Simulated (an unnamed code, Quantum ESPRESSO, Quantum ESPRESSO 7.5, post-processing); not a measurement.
## Au chain with one Al atom in line: ballistic transmission

How well does the junction conduct in the ballistic limit? It is: Au chain with one Al atom in line.

Program: Quantum ESPRESSO 7.5. Level of theory: plane-wave DFT, PBE, JTH PAW pseudopotentials (cross-check by the unnamed code with PAW datasets). Results are calculated unless marked as measured.

Most raw output is cut from this account.

**1. The structure**

The cell holds 11 atoms: 10 Au and 1 Al. Cell: a = 7.500 Å, b = 7.500 Å, c = 28.233 Å, α = 90.0°, β = 90.0°, γ = 90.0°. Regions: left lead, 5 atoms (5 Au); channel, 1 atom (1 Al); right lead, 5 atoms (5 Au). Vacuum lies along a and b. The structure is stacked along c, and the current runs across the ab planes.

**2. Self-consistent run**

One periodic cell holds a stretch of lead, the junction and more lead; the atoms stay as built.

File scf.in:

```
&control
  prefix = 'scf'
  outdir = './out'
  pseudo_dir = './pseudo'
  calculation = 'scf'
  tprnfor = .true.
/
&system
  ibrav = 0
  nat = 11
  ntyp = 2
  ecutwfc = 45
  ecutrho = 360
  occupations = 'smearing'
  smearing = 'mv'
  degauss = 0.01
/
&electrons
  conv_thr = 1e-07
  mixing_beta = 0.25
  electron_maxstep = 120
  mixing_mode = 'local-TF'
/
ATOMIC_SPECIES
  Au  196.9666  Au.GGA_PBE-JTH.UPF
  Al  26.9815  Al.GGA_PBE-JTH.UPF
CELL_PARAMETERS angstrom
  7.50000000000000 0.00000000000000 0.00000000000000
  0.00000000000000 7.50000000000000 0.00000000000000
  0.00000000000000 0.00000000000000 28.23260000000000
ATOMIC_POSITIONS crystal
  Au  0.500000000000 0.500000000000 0.000000000000
  Au  0.500000000000 0.500000000000 0.092092120456
  Au  0.500000000000 0.500000000000 0.184184240913
  Au  0.500000000000 0.500000000000 0.276276361369
  Au  0.500000000000 0.500000000000 0.368368481826
  Al  0.500000000000 0.500000000000 0.453953939772
  Au  0.500000000000 0.500000000000 0.539539397718
  Au  0.500000000000 0.500000000000 0.631631518174
  Au  0.500000000000 0.500000000000 0.723723638631
  Au  0.500000000000 0.500000000000 0.815815759087
  Au  0.500000000000 0.500000000000 0.907907879544
K_POINTS automatic
  1 1 3 0 0 0
```

Command:

```console
$ OMP_NUM_THREADS=1 mpirun -n 4 pw.x -nk 1 -in scf.in > scf.out
```

This step gave:

```
free energy  : -105986.7096 eV
Fermi energy : -3.701 eV
```

The run needed 34 iterations to bring the estimated error under 1e-07 Ry; the largest force on any atom, held or free, is 0.90 eV/Å.

**3. The open system**

prefixt takes both regions from one run: the lead from 0 to bdl, the scattering region from bdl to bds (units of alat). ikind = 1 puts the same lead on both sides. The program's T_tot counts both spins in a run without spin; the tables below give T per spin.

File cond.in:

```
&inputcond
  outdir = './out'
  prefixt = 'scf'
  tran_file = 'cond.dat'
  bdl = 0.6933333333
  bds = 3.7643466667
  ikind = 1
  ewind = 4.0
  epsproj = 1e-05
  nz1 = 7
  energy0 = 2.0
  denergy = -0.1
/
1
  0.00000000 0.00000000 1.00000000
41
```

Command:

```console
$ OMP_NUM_THREADS=1 mpirun -n 4 pwcond.x -in cond.in > cond.out
```

Numbers from this step:

* lead channels at the Fermi level, one spin: 3
* transmission at the Fermi level, one spin: 0.9337
* conductance: 0.9337 G₀

Per spin. Open channels against energy, zero at the Fermi level:

energy (eV), open channels and a bar from the least value:
```
    -2.00       3.00 ############
    -1.90       3.00 ############
    -1.80       3.00 ############
    -1.70       3.00 ############
    -1.60       3.00 ############
    -1.50       3.00 ############
    -1.40       3.00 ############
    -1.20       5.00 ########################
    -1.10       5.00 ########################
    -1.00       5.00 ########################
    -0.90       6.00 ##############################
    -0.80       6.00 ##############################
    -0.70       2.00 ######
    -0.60       4.00 ##################
    -0.50       4.00 ##################
    -0.40       4.00 ##################
    -0.30       4.00 ##################
    -0.20       4.00 ##################
    -0.10       4.00 ##################
     0.00       3.00 ############
     0.10       1.00 
     0.20       1.00 
     0.30       1.00 
     0.40       1.00 
     0.50       1.00 
     0.60       1.00 
     0.70       1.00 
     0.80       1.00 
     0.90       1.00 
     1.00       1.00 
     1.10       1.00 
     1.20       1.00 
     1.40       1.00 
     1.50       1.00 
     1.60       1.00 
     1.70       1.00 
     1.80       1.00 
     1.90       1.00 
     2.00       1.00
```

Per spin. Transmission against energy, zero at the Fermi level:

| energy (eV) | transmission |
| --- | --- |
| -2.00 | 0.227 |
| -1.80 | 0.0306 |
| -1.60 | 0.0197 |
| -1.50 | 0.337 |
| -1.40 | 0.204 |
| -1.20 | 0.244 |
| -1.00 | 0.559 |
| -0.90 | 0.996 |
| -0.70 | 0.0135 |
| -0.50 | 0.888 |
| -0.30 | 0.935 |
| -0.20 | 0.945 |
| -0.10 | 0.884 |
| 0.00 | 0.934 |
| 0.10 | 0.934 |
| 0.30 | 0.920 |
| 0.50 | 0.905 |
| 0.70 | 0.893 |
| 0.90 | 0.884 |
| 1.00 | 0.879 |
| 1.20 | 0.871 |
| 1.40 | 0.863 |
| 1.60 | 0.854 |
| 1.80 | 0.845 |
| 2.00 | 0.834 |

At no point does T exceed the number of channels. That doesn't clear the run: at some energies its lead has fewer channels than the second code's.

**4. Transmission with pwcond.x, with ewind = 1.0**

How much does a setting matter? One run is repeated with a change.

cond.w.in, as its differences from the input of step 3:

```diff
@@ -3,3 +3,3 @@
   prefixt = 'scf'
-  tran_file = 'cond.dat'
+  tran_file = 'cond.w.dat'
   bdl = 0.6933333333
@@ -7,3 +7,3 @@
   ikind = 1
-  ewind = 4.0
+  ewind = 1.0
   epsproj = 1e-05
```

Command:

```console
$ OMP_NUM_THREADS=1 mpirun -n 4 pwcond.x -in cond.w.in > cond.w.out
```

The changed values were drawn from a wide range, not chosen for quality; the comparison shows what they did here together.

Beside the run it was changed from:

```
                                  quantity  this run  unchanged run  difference
 transmission at the Fermi level, one spin    0.9337         0.9337      3.2e-5
lead channels at the Fermi level, one spin         3              3           0
```

Over all energies T moves by up to 5.4e-4, at -1.5 eV.

The physical values in this table stay within 0.05 %.

**5. The open system, with ikind = 2**

One more run, with a changed input.

cond.bad.in, as its differences from the input of step 3:

```diff
@@ -3,6 +3,6 @@
   prefixt = 'scf'
-  tran_file = 'cond.dat'
+  tran_file = 'cond.bad.dat'
   bdl = 0.6933333333
   bds = 3.7643466667
-  ikind = 1
+  ikind = 2
   ewind = 4.0
```

Command:

```console
$ OMP_NUM_THREADS=1 mpirun -n 4 pwcond.x -in cond.bad.in > cond.bad.out
```

The program refused the input before any cycle.

The program's message: “Error in routine init_orbitals (1): Too big atomic spheres”

The change that led to it: inputcond.ikind = 2.

The message: “init_orbitals (1): Too big atomic spheres”. ikind = 2 asks for a second, right-hand lead, for which no boundary (bdr) or run was given; ikind = 1 fits one lead on both sides.

**6. The same in the unnamed code**

As a check, the same structure is run in the unnamed code.

Level of this step: plane-wave DFT, PBE, unnamed-code PAW (unnamed code).

File input.yaml:

```yaml
crystal:
  lattice:
    - [7.5, 0.0, 0.0]
    - [0.0, 7.5, 0.0]
    - [0.0, 0.0, 28.2326]
  atoms:
    - { symbol: Au, position: [0.5, 0.5, 0.0] }
    - { symbol: Au, position: [0.5, 0.5, 0.0920921205] }
    - { symbol: Au, position: [0.5, 0.5, 0.1841842409] }
    - { symbol: Au, position: [0.5, 0.5, 0.2762763614] }
    - { symbol: Au, position: [0.5, 0.5, 0.3683684818] }
    - { symbol: Al, position: [0.5, 0.5, 0.4539539398] }
    - { symbol: Au, position: [0.5, 0.5, 0.5395393977] }
    - { symbol: Au, position: [0.5, 0.5, 0.6316315182] }
    - { symbol: Au, position: [0.5, 0.5, 0.7237236386] }
    - { symbol: Au, position: [0.5, 0.5, 0.8158157591] }
    - { symbol: Au, position: [0.5, 0.5, 0.9079078795] }
kpoints:
  mp_grid: { grid: [1, 1, 4] }
hamiltonian:
  xc: pbe
scf:
  occupations: { method: fermi_dirac, width: 0.1 }
  convergence: { dr2_threshold: 1.0e-08 }
output:
  transmission:
    leads: [[0, 1]]
    e_range: [-2.0, 2.0]
    de: 0.05
    kmesh: [1, 1]
    reduced_basis: true
  write_potential: true
  write_density: true
  volumetric_format: npy
```

Command:

```console
$ dft run input.yaml --threads 4 --pin off --max-ram 8192MiB --backend cpu --events-out ev --progress --plain --runs-dir out
```

It took 32 s on 4 threads; peak memory 2.5 GiB.

Numbers from this step:

* free energy: -132016.9769 eV
* energy at zero smearing: -132016.8152 eV
* smearing term TS: 0.3236 eV
* Fermi energy: -3.152 eV
* symmetry operations: 16
* transmission at the Fermi level, one spin: 0.9421
* lead channels at the Fermi level, one spin: 1
* step of the lead's Hamiltonian over a period: 33 meV

Per spin. The transmission by energy, zero at the Fermi level:

energy (eV), transmission and a bar:
```
    -2.00      0.210 ######
    -1.90      0.076 ##
    -1.80      0.026 
    -1.70      0.021 
    -1.55      0.660 ####################
    -1.45      0.208 ######
    -1.35      0.221 ######
    -1.25      0.256 ########
    -1.15      0.326 ##########
    -1.05      0.895 ############################
    -0.95      0.960 ##############################
    -0.90      0.945 ##############################
    -0.80      0.899 ############################
    -0.70      0.871 ###########################
    -0.60      0.878 ###########################
    -0.50      0.906 ############################
    -0.40      0.935 #############################
    -0.30      0.951 ##############################
    -0.25      0.944 #############################
    -0.15      0.943 #############################
    -0.05      0.943 #############################
     0.00      0.942 #############################
     0.05      0.940 #############################
     0.15      0.935 #############################
     0.25      0.928 #############################
     0.40      0.917 #############################
     0.50      0.909 ############################
     0.60      0.902 ############################
     0.70      0.896 ############################
     0.80      0.890 ############################
     0.90      0.884 ############################
     1.05      0.876 ###########################
     1.15      0.872 ###########################
     1.25      0.867 ###########################
     1.35      0.863 ###########################
     1.45      0.859 ###########################
     1.55      0.854 ###########################
     1.70      0.848 ##########################
     1.80      0.844 ##########################
     1.90      0.839 ##########################
     2.00      0.835 ##########################
```

Per spin. The open channels by energy, zero at the Fermi level:

energy (eV), open channels and a bar from the least value:
```
    -2.00       3.00 ############
    -1.90       3.00 ############
    -1.80       3.00 ############
    -1.70       3.00 ############
    -1.55       3.00 ############
    -1.45       5.00 ########################
    -1.35       5.00 ########################
    -1.25       5.00 ########################
    -1.15       5.00 ########################
    -1.05       6.00 ##############################
    -0.90       4.00 ##################
    -0.80       4.00 ##################
    -0.70       4.00 ##################
    -0.60       4.00 ##################
    -0.50       4.00 ##################
    -0.40       4.00 ##################
    -0.25       4.00 ##################
    -0.15       3.00 ############
    -0.05       1.00 
     0.00       1.00 
     0.05       1.00 
     0.15       1.00 
     0.25       1.00 
     0.40       1.00 
     0.50       1.00 
     0.60       1.00 
     0.70       1.00 
     0.80       1.00 
     0.90       1.00 
     1.05       1.00 
     1.15       1.00 
     1.25       1.00 
     1.35       1.00 
     1.45       1.00 
     1.55       1.00 
     1.70       1.00 
     1.80       1.00 
     1.90       1.00 
     2.00       1.00
```

The unnamed code finds T = 0.942 against pwcond's 0.934.

**7. All levels side by side**

All levels:

```
                   step  T at the Fermi level (per spin)  conductance (G0)  r.m.s. T(E) from the first  CPU time of the step (s)  peak memory (GiB)
                unnamed                           0.9421                 -                           0                     114.7               2.55
                 pwcond                           0.9337            0.9337                      0.1591                         -                  -
pwcond, changed setting                           0.9337            0.9337                      0.1591                         -                  -
```

Per spin. Table of transmission by energy, zero at the Fermi level:

| energy (eV) | unnamed code | pwcond | pwcond, changed setting |
| --- | --- | --- | --- |
| -2.00 | 0.210 | 0.227 | 0.227 |
| -1.80 | 0.0255 | 0.0306 | 0.0307 |
| -1.60 | 0.0307 | 0.0197 | 0.0197 |
| -1.40 | 0.210 | 0.204 | 0.204 |
| -1.20 | 0.282 | 0.244 | 0.244 |
| -1.00 | 0.953 | 0.559 | 0.558 |
| -0.90 | 0.945 | 0.996 | 0.996 |
| -0.70 | 0.871 | 0.0135 | 0.0135 |
| -0.50 | 0.906 | 0.888 | 0.888 |
| -0.30 | 0.951 | 0.935 | 0.935 |
| -0.10 | 0.943 | 0.884 | 0.883 |
| 0.00 | 0.942 | 0.934 | 0.934 |
| 0.10 | 0.938 | 0.934 | 0.934 |
| 0.30 | 0.924 | 0.920 | 0.920 |
| 0.50 | 0.909 | 0.905 | 0.905 |
| 0.70 | 0.896 | 0.893 | 0.893 |
| 0.90 | 0.884 | 0.884 | 0.884 |
| 1.00 | 0.879 | 0.879 | 0.879 |
| 1.20 | 0.869 | 0.871 | 0.871 |
| 1.40 | 0.861 | 0.863 | 0.863 |
| 1.60 | 0.852 | 0.854 | 0.854 |
| 1.80 | 0.844 | 0.845 | 0.845 |
| 2.00 | 0.835 | 0.834 | 0.834 |

**8. A check by hand**

G = 0.934 × 77.48 µS = 72.3 µS a cell, a resistance of 13.8 kΩ.

**9. Results**

```yaml
conductance_from_t_at_the_fermi_level_a_cell: 0.934 G₀
lead_channels_per_spin: 3.00
the_same_conductance_by_dft: 0.942 G₀
```

The junction conducts 0.934 G₀ a cell at the Fermi level (PBE, JTH PAW). At the Fermi level the junction passes 31 % of what the leads offer. At the Fermi level pwcond and the unnamed code differ by 0.89 %, a close match. The unnamed code finds a step of 33 meV across the lead's period inside the junction cell: the lead is too short to be bulk-like, which bears on both codes. Over -2 to 2 eV, T lies between 0.013 and 1.00 per spin. pwcond's lead, cut out of the junction cell, has fewer channels than the unnamed code's near -0.7 eV, so its T is in doubt there. The geometry is as built, not relaxed, and the leads are short. Spin-orbit coupling is left out; depending on the atoms that carry the levels of interest, it can split and shift them by tenths of an eV to an eV or more.

[Logs are printed without paths, hosts, clocks, repeated set-up lines and the standing remarks that a program may print on its own settings, such as how far it seeks lower states.]

[Hosts, paths, dates, database ids (printed as entryN), source tags and the programs' standing remarks are cut or masked in the printed files.]

[Maps of the electrostatic potential energy from the unnamed code leave out the sawtooth potential of an applied field or a dipole correction, so their vacuum need not be flat; planar profiles and work functions include it.]
